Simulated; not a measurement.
# Converging the field response of a CaS (001) film, part 3 of 3

Which settings does the induced dipole of a CaS (001) film need, and which can be cut?

Plane-wave DFT, PBE, built-in PAW (the session's first sound run).

So far, equivalent conductor thickness p/(ε₀AE) (Å): step 2 (single point, setting first choice, PBE) 12.1; step 16 (single point, box 29.4 Å (run 8), PBE) 12.0; step 17 (single point, box 29.4 Å (run 9), PBE) 12.0; step 18 (single point, box 29.4 Å (run 10), PBE) 12.1; step 19 (LDA) 12.2.

### 20. Run, box 29.4 Å (run 4)

This step: plane-wave DFT, r2SCAN, built-in PAW.

File input.yaml:

```yaml
crystal:
  lattice:
    - [4.02343758, 0.0, 0.0]
    - [0.0, 4.02343758, 0.0]
    - [0.0, 0.0, 29.38]
  atoms:
    - { symbol: Ca, position: [0.5, 0.5, 0.3063308373] }
    - { symbol: S, position: [0.0, 0.0, 0.3063308373] }
    - { symbol: Ca, position: [0.0, 0.0, 0.4031654187] }
    - { symbol: S, position: [0.5, 0.5, 0.4031654187] }
    - { symbol: Ca, position: [0.5, 0.5, 0.5] }
    - { symbol: S, position: [0.0, 0.0, 0.5] }
    - { symbol: Ca, position: [0.0, 0.0, 0.5968345813] }
    - { symbol: S, position: [0.5, 0.5, 0.5968345813] }
    - { symbol: Ca, position: [0.5, 0.5, 0.6936691627] }
    - { symbol: S, position: [0.0, 0.0, 0.6936691627] }
kpoints:
  mp_grid: { grid: [8, 8, 1] }
hamiltonian:
  xc: r2scan
scf:
  occupations: { method: fixed }
  convergence: { dr2_threshold: 1.0e-10 }
efield:
  axis: 3
  dipole_correction: true
  ramp_position: 0.97
  ramp_width: 0.06
  amplitude: 0.1
output:
  write_potential: true
  write_density: true
  volumetric_format: npy
```

Command:

```console
$ dft run input.yaml --threads 4 --pin off --max-ram 6144MiB --backend cpu --events-out ev --progress --plain --runs-dir out
```

Numbers of over 12 decimals in the logs are rounded to 6 here.

What it wrote:

```text
[...]
Crystal: 10 atoms, lattice volume = 475.605 Å³
Basis set: ecut = 500 eV, 12195 PW (Γ), exchange–correlation on 120×120×864 points (64 copies of the dense FFT grid, shifted against one another)
Bands: 50, of which v1, the nominal top of the filled ones, is band 40 counted from 1 (39 counted from 0)
Symmetry: 8 space group operations
k-points: 15 of 64
[...]
k-point 0: bands = [... 36 lower, 0.2161, 0.2161, 0.4178, 0.4178, 3.2789, 3.5413, 3.9205, 3.9431, ... 6 higher]
  k-point 1: bands = [... 36 lower, -0.0147, 0.0732, 0.1437, 0.2604, 3.6858, 3.9254, 4.0631, 4.2746, ... 6 higher]
  k-point 2: bands = [... 36 lower, -0.3152, -0.2395, -0.0781, -0.0725, 4.3233, 4.6184, 4.7231, 4.8407, ... 6 higher]
  k-point 14: bands = [... 36 lower, -0.5250, -0.5250, -0.3256, -0.0673, 3.4906, 3.4906, 4.2540, 4.2540, ... 6 higher]
[key lines of the parts left out:]
SCF converged after 11 iterations
Free energy (F): -13660.991512 eV
Fermi energy:    0.417829 eV
Dipole field:    D = 0.040143 V/Å  (p = 0.105510 e·Å, saw-weighted, corrected)
```

Run time: 14 s. Hardware: 4 threads of Intel Xeon Platinum 8559C (Emerald Rapids), shared host; peak memory 1.8 GiB; 53 s of CPU time.

The dipole corresponds to a conductor 11.794 Å thick, -2.18 % from the first choice, at 1.8 times its CPU time.

### 21. Run, box 29.4 Å (run 5)

This step: plane-wave DFT, PBE, norm-conserving.

input.yaml, as its differences from that of step 20:

```diff
@@ -19,3 +19,4 @@
 hamiltonian:
-  xc: r2scan
+  xc: pbe
+  pseudopotentials: { kind: nc }
 scf:
```

What it wrote:

```text
[...]
Crystal: 10 atoms, lattice volume = 475.605 Å³
Basis set: ecut = 925.187132 eV, 30209 PW (Γ)
Bands: 50, of which v1, the nominal top of the filled ones, is band 40 counted from 1 (39 counted from 0)
Symmetry: 8 space group operations
k-points: 15 of 64
[...]
k-point 0: bands = [... 36 lower, 0.4753, 0.4753, 0.6683, 0.6683, 3.0960, 3.3423, 3.6582, 3.7049, ... 6 higher]
  k-point 1: bands = [... 36 lower, 0.2277, 0.3299, 0.3922, 0.5073, 3.4943, 3.7135, 3.7915, 4.0471, ... 6 higher]
  k-point 2: bands = [... 36 lower, -0.0579, 0.0158, 0.1716, 0.1725, 4.0473, 4.3813, 4.4264, 4.5836, ... 6 higher]
  k-point 14: bands = [... 36 lower, -0.2507, -0.2507, -0.0489, 0.1961, 3.3035, 3.3035, 4.0378, 4.0378, ... 6 higher]
[key lines of the parts left out:]
SCF converged after 13 iterations
Free energy (F): -6785.004335 eV
Fermi energy:    0.668297 eV
Dipole field:    D = 0.041038 V/Å  (p = 0.107862 e·Å, saw-weighted, corrected)
```

Wall time 29 s (4 threads); peak memory 2.4 GiB.

The dipole corresponds to a conductor 12.057 Å thick, -0.00 % from the first choice, at 3.9 times its CPU time.

### 22. Run, box 29.4 Å (run 6)

This step: plane-wave DFT, PBE, JTH PAW.

input.yaml, as its differences from that of step 21:

```diff
@@ -20,3 +20,3 @@
   xc: pbe
-  pseudopotentials: { kind: nc }
+  pseudopotentials: { kind: paw, source: jth }
 scf:
```

What it wrote:

```text
[...]
k-point 0: bands = [... 36 lower, 0.4737, 0.4737, 0.6668, 0.6668, 3.0934, 3.3402, 3.6531, 3.7033, ... 6 higher]
  k-point 1: bands = [... 36 lower, 0.2258, 0.3283, 0.3907, 0.5058, 3.4921, 3.7114, 3.7872, 4.0458, ... 6 higher]
  k-point 2: bands = [... 36 lower, -0.0596, 0.0142, 0.1701, 0.1709, 4.0430, 4.3793, 4.4237, 4.5822, ... 6 higher]
  k-point 14: bands = [... 36 lower, -0.2526, -0.2526, -0.0509, 0.1944, 3.3012, 3.3012, 4.0368, 4.0368, ... 6 higher]
[key lines of the parts left out:]
SCF converged after 13 iterations
Free energy (F): -13613.621216 eV
Fermi energy:    0.666808 eV
Dipole field:    D = 0.041034 V/Å  (p = 0.107851 e·Å, saw-weighted, corrected)
```

The job ended after 22 s (4 threads; peak memory 2.4 GiB; 88 s of CPU time).

The dipole corresponds to a conductor 12.056 Å thick, -0.01 % from the first choice, at 3.0 times its CPU time.

### 23. The series together

Times are for 4 threads of Intel Xeon Platinum 8559C (Emerald Rapids), shared host. The series side by side:

| no. | setting | equivalent conductor thickness p/(ε₀AE) (Å) | time | memory (GiB) |
| --- | --- | --- | --- | --- |
| 1 | first choice | 12.06 | 7.6 s | 1.0 |
| 2 | cutoff 250 eV | 12.04 | 3.7 s | 0.66 |
| 3 | cutoff 330 eV | 12.06 | 5.3 s | 0.80 |
| 4 | cutoff 600 eV | 12.06 | 13 s | 1.6 |
| 5 | mesh 1x1 | 13.73 | 0.8 s | 0.46 |
| 6 | mesh 2x2 | 12.26 | 1.2 s | 0.71 |
| 7 | mesh 4x4 | 12.06 | 2.9 s | 0.77 |
| 8 | mesh 16x16 | 12.06 | 22 s | 1.5 |
| 9 | vacuum 10 Å | 12.03 | 5 s | 0.82 |
| 10 | vacuum 14 Å | 12.06 | 6.6 s | 0.93 |
| 11 | vacuum 26 Å | 12.06 | 9.8 s | 1.2 |
| 12 | field 0.005 V/Å | 12.06 | 7.2 s | 1.0 |
| 13 | field 0.03 V/Å | 12.06 | 7.3 s | 1.0 |
| 14 | field 0.3 V/Å | 12.07 | 7.4 s | 1.0 |
| 15 | SCF threshold 1e-04 eV | 12.00 | 6.5 s | 1.0 |
| 16 | SCF threshold 1e-06 eV | 12.05 | 6.6 s | 1.0 |
| 17 | SCF threshold 1e-08 eV | 12.06 | 6.9 s | 1.0 |
| 18 | LDA, built-in PAW (420 eV) | 12.15 | 7.3 s | 1.0 |
| 19 | r2SCAN, built-in PAW (500 eV) | 11.79 | 14 s | 1.8 |
| 20 | PBE, norm-conserving (925 eV) | 12.06 | 29 s | 2.4 |
| 21 | PBE, JTH PAW (870 eV) | 12.06 | 22 s | 2.4 |

### 24. What came out

```yaml
equivalent_conductor_thickness_first_choice: 12.06 Å
equivalent_conductor_thickness_cutoff_600_ev: 12.06 Å
equivalent_conductor_thickness_mesh_1x1: 13.73 Å
equivalent_conductor_thickness_mesh_2x2: 12.26 Å
equivalent_conductor_thickness_vacuum_26_a: 12.06 Å
equivalent_conductor_thickness_lda_dft_paw_420_ev: 12.15 Å
equivalent_conductor_thickness_r2scan_dft_paw_500_ev: 11.79 Å
```

The first choice gives 12.06 Å. Numerical settings off by more than 1 % against it: mesh 1x1 (+13.9 %) and mesh 2x2 (+1.7 %). The cheapest single change that stays within 0.5 % is mesh 4x4, at 36 % of the CPU time. Functionals and files move it by +0.8 % (LDA, built-in PAW (420 eV)), -2.2 % (r2SCAN, built-in PAW (500 eV)), under 0.1 % (PBE, norm-conserving (925 eV)) and under 0.1 % (PBE, JTH PAW (870 eV)). The film is symmetric and its atoms are held, so the dipole is the electronic response to the field alone. Times of a few seconds on a shared host rank the settings only roughly. In 1 run of the series (vacuum 10 Å) the program warns that electrons reach the sawtooth's ramp, which makes dipole and work function less sure.

[Logs are printed without paths, hosts, clocks, repeated set-up lines and the standing remarks that a program may print on its own settings, such as how far it seeks lower states.]

[Hosts, paths, dates, database ids (printed as entryN), source tags and the programs' standing remarks are cut or masked in the printed files.]

[Maps of the electrostatic potential energy from the program leave out the sawtooth potential of an applied field or a dipole correction, so their vacuum need not be flat; planar profiles and work functions include it.]
